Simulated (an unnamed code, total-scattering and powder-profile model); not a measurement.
# What does this PDF say?

The sample is crystalline Ca2Cu2Rh. Simulated PDF in the usual small-box form: Gaussian pair peaks weighted by bi bj/⟨b⟩² (atomic numbers for X-rays), the baseline −4πρ₀r, resolution damping and a Fourier cut at Qmax. Settings: X-ray weights (bi = Z), Uiso Rh 0.0043, Cu 0.0048, Ca 0.0052 Å², Qmax 30 Å⁻¹, Qdamp 0.06 Å⁻¹, Qbroad 0.01 Å⁻¹, δ₂ 2.5 Å², r up to 12.0 Å.

```text
 1.00  -0.63   1.20  -0.76   1.40  -0.88   1.60  -1.01
 1.80  -1.14   2.00  -1.27   2.20  -1.41   2.40  -0.68
 2.60   4.23   2.80  -1.51   3.00   4.42   3.20  -0.07
 3.40  -0.79   3.60   0.14   3.80  -2.31   4.00  -2.46
 4.20  -2.26   4.40   1.25   4.60   2.46   4.80  -0.74
 5.00   0.38   5.20  -1.31   5.40   2.32   5.60   3.79
 5.80  -1.37   6.00  -2.38   6.20  -0.86   6.40   1.06
 6.60  -0.04   6.80   1.64   7.00  -0.09   7.20  -0.58
 7.40  -0.52   7.60   0.78   7.80  -0.55   8.00  -2.64
 8.20  -1.60   8.40   1.10   8.60  -2.15   8.80   1.85
 9.00   4.14   9.20   2.02   9.40  -0.47   9.60  -2.97
 9.80  -0.88  10.00   0.69  10.20   0.94  10.40  -1.45
10.60  -2.08  10.80  -0.64  11.00   2.48  11.20   3.35
11.40  -1.06  11.60   1.12  11.80   2.30  12.00  -2.77
```
(pairs of r in Å and G in Å⁻²)

**Question.** Assign the peaks at low r and give the coordination.

| maximum (Å) | G (Å⁻²) | heaviest pairs near it |
| --- | --- | --- |
| 2.56 | 4.8 | Rh–Cu 2.578 Å, 4 per Rh on average; Cu–Cu 2.497 to 2.535 Å, 2 per Cu on average |
| 3.05 | 5.5 | Cu–Ca 3.008 to 3.083 Å, 6 per Cu on average; Rh–Ca 3.039 Å, 4 per Rh on average |
| 3.52 | 1.1 | Rh–Ca 3.533 Å, 4 per Rh on average; Ca–Ca 3.524 Å, 4 per Ca on average |

Weights bi bj/⟨b⟩² an atom pair: Rh–Rh 2.48, Rh–Cu 1.60, Rh–Ca 1.10, Cu–Cu 1.03, Cu–Ca 0.71, Ca–Ca 0.49.

Below the shortest distance G follows −4πρ₀r with ρ₀ = 0.0499 Å⁻³, a slope of -0.627 Å⁻³. The cut at Qmax adds ripples of period 2π/Qmax = 0.21 Å.

The structure:

Space group Immm (no. 71), a = 4.4909 Å, b = 5.0315 Å, c = 8.8664 Å.

```
site  atom    x       y       z
  2a    Rh    0       0       0
  4h    Cu  1/2  0.2519       0
  4j    Ca  1/2       0  0.6923
```

The structure is made up (other elements in a known structure type) and was relaxed with DFT (PBE) in that symmetry; it need not be stable.

Cost of the run (unnamed code, cell relaxation, PBE, spin-polarised, Ca2Cu2Rh, 5 atoms, k-mesh 8×8×8, cutoff 420 eV): 82 s of wall time on 4 threads of Arm Neoverse V2, shared host.

[Logs are printed without paths, hosts, clocks, repeated set-up lines and the standing remarks that a program may print on its own settings, such as how far it seeks lower states.]

[A formula made up here can match a known compound.]
